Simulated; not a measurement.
## Photoemission of a GaN sheet with a substitutional Se in every 14 sites

What would XPS and angle-resolved spectra of a GaN sheet with a substitutional Se in every 14 sites look like?

Program: an electronic-structure code. Level of theory: DFT, PBEsol, plane-wave PAW, default files, scalar-relativistic. Results are calculated unless marked as measured.

## 1. The structure

The cell holds 2 atoms: 1 Ga and 1 N. Cell: a = 3.210 Å, b = 3.210 Å, c = 16.000 Å, α = 90.0°, β = 90.0°, γ = 120.0°. It derives from GaN. Vacuum lies along c.

## 2. The plain sheet

The plain sheet, as typed and not relaxed, is the reference.

Contents of input.yaml:

```yaml
crystal:
  lattice:
    - [3.21, 0.0, 0.0]
    - [-1.605, 2.7799415461, 0.0]
    - [0.0, 0.0, 16.0]
  atoms:
    - { symbol: Ga, position: [0.3333333333, 0.6666666667, 0.5] }
    - { symbol: "N", position: [0.6666666667, 0.3333333333, 0.5] }
kpoints:
  mp_grid: { grid: [24, 24, 1] }
  band_path:
    path:
      - [0.3333333333333, 0.3333333333333, 0.0]
      - [0.0, 0.0, 0.0]
      - [0.5, 0.0, 0.0]
      - [0.3333333333333, 0.3333333333333, 0.0]
    npoints: 20
scf:
  occupations: { method: fermi_dirac, width: 0.03 }
  n_extra_bands: 8
hamiltonian:
  xc: pbesol
  pseudopotentials: { kind: paw }
output:
  forces: true
  write_potential: true
  volumetric_format: []
  dos:
    projected: true
    de: 0.05
    e_range: [-30, 12]
    method: { smearing: { sigma: 0.1, scheme: gaussian } }
  fatbands: true
```

Started as:

```sh
> dft run input.yaml --threads 4 --pin off --max-ram 14336MiB --backend cpu --events-out ev --progress --plain --runs-dir out
```

Numbers of over 12 decimals in the logs are rounded to 6 here.

Log:

```text
scf.n_extra_bands = 8 over 9 filled bands (N_el = 18.0): the run solves 17 bands
Engine: dft, aarch64-unknown-linux-gnu
Pseudopotentials: kind: paw
Pseudopotential: Ga, paw, valence charge 13, recommended cutoff 420 eV (normal), Ga.paw
Pseudopotential: N, paw, valence charge 5, recommended cutoff 420 eV (normal), N.paw
Functional definition: PBEsol
  exchange = pbesol_x
  correlation = pbesol_c
Crystal: 2 atoms, lattice volume = 142.778 Å³
Basis set: ecut = 420 eV, 2825 PW (Γ), exchange–correlation on 48×48×216 points (8 copies of the dense FFT grid, shifted against one another)
Bands: 17, of which v1, the nominal top of the filled ones, is band 9 counted from 1 (8 counted from 0)
Symmetry: 12 space group operations
Space group: P-6m2 (ITA 187), of the structure as read, at distance tolerance 5.2e-5 Å
k-points: 61 of 576 (time reversal used)
Non-local potential: Ga, projectors of the file, l = 0: 2, l = 1: 2, l = 2: 3, l = 3: 1
Non-local potential: N, projectors of the file, l = 0: 2, l = 1: 2, l = 2: 1
PAW form: soft (Blöchl's): semilocal exchange-correlation on the pseudo side does not see the compensation charge
PAW frozen core: Ga, regenerated for the run's functional, and the local potential with it (the file was generated under x = pbe(κ = 0.804, μ = 0.219515), c = pbe(β = 0.066725))
PAW frozen core: N, regenerated for the run's functional, and the local potential with it (the file was generated under x = pbe(κ = 0.804, μ = 0.219515), c = pbe(β = 0.066725))
PAW one-centre angular grid: Ga, 590 points (default); XC on 64 Gauss nodes
PAW one-centre angular grid: N, 110 points (default); XC on 64 Gauss nodes
Initial density: superposition of atomic densities (neutral atoms: chi_scale 0, normalization atom), corrected by the library's trained network
Initial wavefunctions: pseudopotential atomic-orbital guess
Functional: x = pbesol(κ = 0.804, μ = 0.123457), c = pbesol(β = 0.046)
SCF iter   1: F=—  HF=-4121.962160 eV  |F-HF|=—  |Δ(HF+E_count)|=         —  Δρ=6.33e-3  dr2=5.88e-2  ethr=1.77e-3  ⟨swp⟩=6.1  Hψ=5678  notcnv=0  defer=10
preconditioner: auto → none  [insulator: Δε(μ)=2.016 eV  Ē_g=17.665 eV  σ=0.030 eV  W_gap=1.00  n_scr=8 (ndim 8)  ℏωp=13.2 eV  f_vac=0.749  D(μ)=0.00/eV (n_scr^D=0)  ε∞_Penn≈1.6]
SCF iter   2: F=—  HF=-4121.955137 eV  |F-HF|=—  |Δ(HF+E_count)|=   7.02e-3  Δρ=4.07e-3  dr2=2.58e-2  ethr=3.27e-4  ⟨swp⟩=2.5  Hψ=2357  notcnv=0  defer=145
SCF iter   3: F=—  HF=-4121.948820 eV  |F-HF|=—  |Δ(HF+E_count)|=   6.32e-3  Δρ=5.37e-4  dr2=3.11e-4  ethr=1.43e-4  ⟨swp⟩=2.1  Hψ=1426  notcnv=0  defer=145
SCF iter   4: F=—  HF=-4121.949242 eV  |F-HF|=—  |Δ(HF+E_count)|=   4.22e-4  Δρ=1.56e-4  dr2=2.22e-5  ethr=1.73e-6  ⟨swp⟩=2.3  Hψ=1777  notcnv=0  defer=145
SCF iter   5: F=—  HF=-4121.949249 eV  |F-HF|=—  |Δ(HF+E_count)|=   7.08e-6  Δρ=3.08e-5  dr2=9.07e-7  ethr=1.23e-7  ⟨swp⟩=2.0  Hψ=1857  notcnv=0  defer=145
iter 6 met the thresholds in force, and the SCF goes on: an eigenvalue changes by 47.42 meV, over its tolerance of 10.00 meV (output.eigenvalues, Limitations)
SCF iter   6: F=-4121.949254 eV  HF=-4121.949253 eV  |F-HF|=1.59e-7  |Δ(HF+E_count)|=   4.36e-6  Δρ=6.37e-6  dr2=7.01e-8  ethr=5.56e-10  ⟨swp⟩=15.7  Hψ=8389  notcnv=0
SCF iter   7: F=-4121.949254 eV  HF=-4121.949254 eV  |F-HF|=7.13e-9  |Δ(HF+E_count)|=   1.85e-7  Δρ=1.89e-6  dr2=5.16e-9  ethr=3.90e-10  ⟨swp⟩=10.2  Hψ=7231  notcnv=0
SCF 1 converged in 7 iterations: F = -4121.949254 eV  dr2 = 5.16e-9
  greatest PAW one-centre occupation: 0.996 electrons in one spin orbital (limit 2), on the Ga atom at site 0 (counted from 0), in its partial waves of l = 2
NSCF: frozen V_eff on 61 k-points
WARN: The output density's exchange-correlation potential varies sharply where the density is thin. Do not read a vacuum level from v_tot or v_xc, or from such a field of the output density. On a cell that repeats whose density bears no net charge and no dipole along the vacuum's axis use v_es (v_loc + v_h of the components); under efield.dipole_correction with no amplitude use v_es + v_field, which holds any externa [...]
SCF converged after 7 iterations
an eigenvalue changed by more than its tolerance at an iteration that met the thresholds in force, so the SCF went on 1 time: the last check found none over its tolerance
Free energy (F): -4121.949254 eV
Harris-Foulkes:  -4121.949254 eV  (|F-HF|=7.13e-9)
Internal energy: -4121.949254 eV  (E = F + TS)
E sigma→0 (E₀):  -4121.949254 eV
Fermi energy:    -1.943182 eV
--- Per-component energies (eV) ---
  E_band       = -229.368363
  E_kinetic    = 244.024752
  E_local      = -9093.195672  (includes V_loc(G=0)·N_el)
  E_nonlocal   = 474.072829
  E_hartree    = 4355.768683
  E_xc         = -126.340847
  E_vxc        = -131.895665  (∫ρ·V_xc dr)
  E_paw        = -2074.108878  (= ΣΔE_a)
  E_vpaw       = -433.908637  (= ΣTr[D̂ρ^β])
  E_aug_tail   = -0.000050  (compensation charges beyond the density's cutoff)
  E_ewald      = 2096.938853
  E_core_change = 0.891077  (= ΣΔE_core)
  E_smearing   = -0.000000  (= −TS)
  E_closure    = 0.000000  (closes the sum)
  Σ components = -4121.949254   (vs F -4121.949254, Δ=0.00e0)
--- Forces (eV/Å), atoms counted from 1 ---
  atom   1  Ga     0.00000000    -0.00000000     0.00000000
  atom   2  N      0.00000000     0.00000000     0.00000000
  max |Σ_I F_I| component: 1.48e-16 eV/Å
--- Band table (eV; the first three rows and the last of 61) ---
  k-point 0: bands = [... 5 lower, -15.5116, -5.6612, -3.3728, -3.3728, -0.8862, 1.8976, 2.1281, 3.1563, ... 4 higher]
  k-point 1: bands = [... 5 lower, -15.5025, -5.6335, -3.5521, -3.4098, -0.7482, 1.9199, 2.1695, 3.1979, ... 4 higher]
  k-point 2: bands = [... 5 lower, -15.4747, -5.5508, -4.0011, -3.5165, -0.4205, 1.9847, 2.2914, 3.3209, ... 4 higher]
  k-point 60: bands = [... 5 lower, -13.9583, -8.6644, -7.3812, -3.0612, 1.9786, 4.3288, 5.7981, 6.2466, ... 4 higher]
```

It took 8.5 s on 4 threads of Arm Neoverse V1, shared host; peak memory 0.55 GiB.

Numbers from this step:

| Property | Result |
| --- | --- |
| free energy | -4121.9493 eV |
| Fermi energy | -1.943 eV |
| symmetry operations | 12 |
| gap on the k-mesh | 2.175 eV |
| zero of energy | valence-band maximum |
| share of occupied states in no projected shell | 0.0031 of the occupied states in the window |
| gap on the path | 2.175 eV |
| least direct gap on the path | 2.487 eV |
| valence top on path | 0 eV |
| ionisation potential, upper face | 5.402 eV |
| upper vacuum level less the lowest empty level (Kohn–Sham affinity) | 3.227 eV |
| ionisation potential, lower face | 5.402 eV |

Electronic bands along the path, in eV, zero at the valence-band maximum; v1 is the highest filled band, c1 the lowest empty one:

| point | v4 | v3 | v2 | v1 | c1 | c2 | c3 |
| --- | --- | --- | --- | --- | --- | --- | --- |
| K | -10.90 | -5.60 | -4.32 | 0.00 | 5.04 | 7.39 | 8.86 |
| halfway | -11.94 | -3.93 | -1.96 | -1.41 | 4.80 | 5.46 | 6.94 |
| Γ | -12.45 | -2.60 | -0.31 | -0.31 | 2.17 | 4.96 | 5.19 |
| halfway | -12.08 | -3.55 | -1.68 | -1.29 | 4.20 | 5.44 | 6.46 |
| M | -11.27 | -6.14 | -2.11 | -0.34 | 4.74 | 5.18 | 8.29 |
| halfway | -11.10 | -5.93 | -3.21 | -0.20 | 4.89 | 6.40 | 8.53 |
| K | -10.90 | -5.60 | -4.32 | 0.00 | 5.04 | 7.39 | 8.86 |

Of the projections kept (Ga1, N2, not projected), the largest for each band there; the rest of the weight can lie on other orbitals:

| point | v4 | v3 | v2 | v1 | c1 | c2 | c3 |
| --- | --- | --- | --- | --- | --- | --- | --- |
| K | Ga1 0.61 | N2 0.53 | N2 0.66 | N2 0.97 | Ga1 1.00 | Ga1 0.48 | not projected 1.00 |
| Γ | Ga1 0.84 | N2 0.59 | N2 0.87 | N2 0.87 | Ga1 0.57 | Ga1 0.42 | not projected 0.96 |
| M | Ga1 0.64 | N2 0.54 | N2 0.79 | N2 0.90 | Ga1 0.88 | Ga1 0.64 | not projected 0.41 |
| K | Ga1 0.61 | N2 0.53 | N2 0.66 | N2 0.97 | Ga1 1.00 | Ga1 0.48 | not projected 1.00 |

The electronic bands as a text plot (rows in eV, shown from -8.0 to 5.2 only):

```
    4.9 |+++++++   ++      +++++++++++       ++++++++++++++++++++
    4.4 |            +++                  +++
    3.8 |               +               ++
    3.3 |                ++          +++
    2.7 |                  +++     ++
    2.2 |                     +++++
    1.6 |
    1.1 |
    0.5 |
    0.0 |*****                                          *********
   -0.6 |     ****        *************         ********
   -1.1 |         **    ** ***      *  **** ****
   -1.7 |           ****  *          **  ********
   -2.2 |          **   ******      *****        *******
   -2.8 |        **     *     ******    *               ***
   -3.3 |     ***    ***                 **                **
   -3.9 |  ***      *                      *                 **
   -4.4 |**       **                        ***                **
   -5.0 |       **                             *
   -5.5 |*******                                **           ****
   -6.1 |                                         ***********
   -6.6 |
   -7.2 |
   -7.7 |
         K                      Γ                    M          K
```

This run's widths, added to any smearing of the DOS itself: Gaussian 0.6 eV, Lorentzian 0.1 eV plus 0.05 an eV of depth. Intensity against binding energy, zero at the valence-band maximum; values in % of the maximum within 13 eV:

| binding energy (eV) | 21.2 eV | 60 eV | 400 eV | 1486.7 eV | 5950 eV |
| --- | --- | --- | --- | --- | --- |
| -1.0 | 1.91 | 1.20 | 0.175 | 0.200 | 0.498 |
| -0.5 | 6.99 | 3.97 | 0.254 | 0.277 | 0.695 |
| 0.0 | 52.5 | 28.7 | 0.875 | 0.854 | 1.99 |
| 0.5 | 99.8 | 54.2 | 1.72 | 1.91 | 5.26 |
| 1.0 | 83.2 | 45.0 | 1.71 | 2.26 | 7.92 |
| 1.5 | 78.4 | 42.3 | 1.74 | 2.60 | 10.7 |
| 2.0 | 83.1 | 44.8 | 1.87 | 3.04 | 14.1 |
| 2.5 | 65.1 | 35.6 | 1.63 | 2.86 | 15.5 |
| 3.0 | 41.6 | 23.6 | 1.32 | 2.46 | 15.6 |
| 3.5 | 32.8 | 19.1 | 1.25 | 2.44 | 16.9 |
| 4.0 | 27.5 | 16.5 | 1.24 | 2.53 | 18.7 |
| 4.5 | 22.2 | 14.0 | 1.26 | 2.73 | 22.3 |
| 5.0 | 24.5 | 15.6 | 1.46 | 3.49 | 31.8 |
| 5.5 | 33.9 | 21.1 | 1.80 | 4.87 | 49.2 |
| 6.0 | 26.9 | 16.7 | 1.53 | 4.00 | 40.0 |
| 6.5 | 8.64 | 5.86 | 0.951 | 1.74 | 13.1 |
| 7.0 | 2.65 | 2.45 | 0.852 | 1.11 | 4.52 |
| 7.5 | 1.37 | 1.87 | 0.954 | 1.11 | 2.96 |
| 8.0 | 0.889 | 1.82 | 1.13 | 1.26 | 2.64 |
| 8.5 | 0.640 | 2.02 | 1.40 | 1.53 | 2.78 |
| 9.0 | 0.490 | 2.43 | 1.79 | 1.95 | 3.29 |
| 9.5 | 0.390 | 3.22 | 2.43 | 2.65 | 4.36 |
| 10.0 | 0.320 | 4.90 | 3.64 | 4.01 | 6.78 |
| 10.5 | - | 9.64 | 6.69 | 7.61 | 14.0 |
| 11.0 | - | 20.5 | 13.5 | 15.8 | 31.2 |
| 11.5 | - | 28.6 | 19.9 | 22.9 | 44.9 |
| 12.0 | - | 32.7 | 26.4 | 28.8 | 49.0 |
| 12.5 | - | 50.2 | 47.3 | 48.5 | 59.7 |
| 13.0 | - | 102 | 102 | 102 | 101 |
| 13.5 | - | 100 | 99.9 | 99.8 | 98.8 |
| 14.0 | - | 50.0 | 45.6 | 46.8 | 55.1 |
| 14.5 | - | 39.1 | 28.6 | 31.8 | 54.6 |
| 15.0 | - | 31.6 | 20.7 | 24.3 | 50.7 |
| 15.5 | - | 16.2 | 10.7 | 12.6 | 27.0 |
| 16.0 | - | 7.78 | 5.55 | 6.30 | 12.1 |
| 16.5 | - | 4.55 | 3.44 | 3.80 | 6.60 |
| 17.0 | - | - | - | - | - |

Maxima picked by a test of local sharpness, so broad peaks and shoulders can be missing; peaks within 0.45 eV of a curve's cut are left out. Valence peaks, by row:

| photon energy (eV) | binding energy (eV) | height (% of the maximum within 13 eV) | main shell | its share (%) |
| --- | --- | --- | --- | --- |
| 21.2 | 5.632 | 34.89 | N 2p | 98.03 |
| 21.2 | 1.982 | 83.25 | N 2p | 95.46 |
| 21.2 | 0.482 | 100 | N 2p | 98.05 |
| 60 | 13.23 | 115.3 | Ga 3d | 94.76 |
| 60 | 5.632 | 21.6 | N 2p | 86.17 |
| 60 | 1.982 | 44.89 | N 2p | 96.28 |
| 60 | 0.482 | 54.27 | N 2p | 98.27 |
| 400 | 13.23 | 115.6 | Ga 3d | 99.53 |
| 1487 | 13.23 | 115.4 | Ga 3d | 98.85 |
| 1487 | 5.632 | 5.008 | Ga 4s | 71.68 |
| 5950 | 14.68 | 56.74 | N 2s | 39.44 |
| 5950 | 13.23 | 112.9 | Ga 3d | 93.05 |
| 5950 | 5.632 | 51.23 | Ga 4s | 94.29 |

From the valence-band maximum. Table of planar mean, electrostatic potential by z:

| z (Å) | planar mean, electrostatic potential (eV) |
| --- | --- |
| 0 | 5.40 |
| 1 | 5.40 |
| 2 | 5.40 |
| 3 | 5.40 |
| 4 | 5.40 |
| 5 | 5.39 |
| 6 | 5.25 |
| 7 | 2.57 |
| 8 | -13.2 |
| 9 | 2.57 |
| 10 | 5.25 |
| 11 | 5.39 |
| 12 | 5.40 |
| 13 | 5.40 |
| 14 | 5.40 |
| 15 | 5.40 |

The spectra weight each projected shell by its atomic cross section (Dirac–Hartree–Slater) and angular factor, for linear light with the analyser at 0° from the polarisation. Broadening, on top of any smearing of the DOS itself: a Gaussian of 0.6 eV and a Lorentzian of 0.1 eV plus 0.05 times the binding energy (full widths), Fermi edge at 77 K. Each atom is damped by exp[−depth/(λ cos θ)], θ = 30° from the normal, λ from the universal curve. Curves are cut 10 eV under the photon energy, above any shell that the free atom's threshold puts out of reach, or at the lower edge of the window: 10.5 eV at 21.2 eV, 17 eV at 60 eV, 17 eV at 400 eV, 17 eV at 1486.7 eV and 17 eV at 5950 eV. Dipole terms alone, which is rough above 3 keV; no background, satellites or final-state effects.

How the area divides among the shells (%):

| shell | 21.2 eV | 60 eV | 400 eV | 1486.7 eV | 5950 eV |
| --- | --- | --- | --- | --- | --- |
| Ga 4s | 0.1 | 1.0 | 0.7 | 4.4 | 33.3 |
| Ga 4p | 3.1 | 0.1 | 0.5 | 2.1 | 5.3 |
| Ga 3d | 0.0 | 46.4 | 94.2 | 86.0 | 44.6 |
| N 2s | 0.0 | 10.9 | 3.4 | 7.0 | 16.6 |
| N 2p | 96.8 | 41.6 | 1.2 | 0.5 | 0.2 |

Cross sections used, in Mb an electron:

| shell | 21.2 eV | 60 eV | 400 eV | 1486.7 eV | 5950 eV |
| --- | --- | --- | --- | --- | --- |
| Ga 4s | 0.0091 | 0.060 | 0.0054 | 5.8e-4 | 3.3e-5 |
| Ga 4p | 0.35 | 0.013 | 0.0027 | 2.1e-4 | 5.0e-6 |
| Ga 3d | - | 0.76 | 0.083 | 0.0015 | 7.6e-6 |
| N 2s | - | 0.42 | 0.016 | 5.8e-4 | 1.0e-5 |
| N 2p | 3.1 | 0.61 | 0.0026 | 2.8e-5 | 1.2e-7 |

(Part 1 of 5 ends here.)

[Logs are printed without paths, hosts, clocks, repeated set-up lines and the standing remarks that a program may print on its own settings, such as how far it seeks lower states.]

[Hosts, paths, dates, database ids (printed as entryN), source tags and the programs' standing remarks are cut or masked in the printed files.]

[Maps of the electrostatic potential energy from the program leave out the sawtooth potential of an applied field or a dipole correction, so their vacuum need not be flat; work functions include it.]
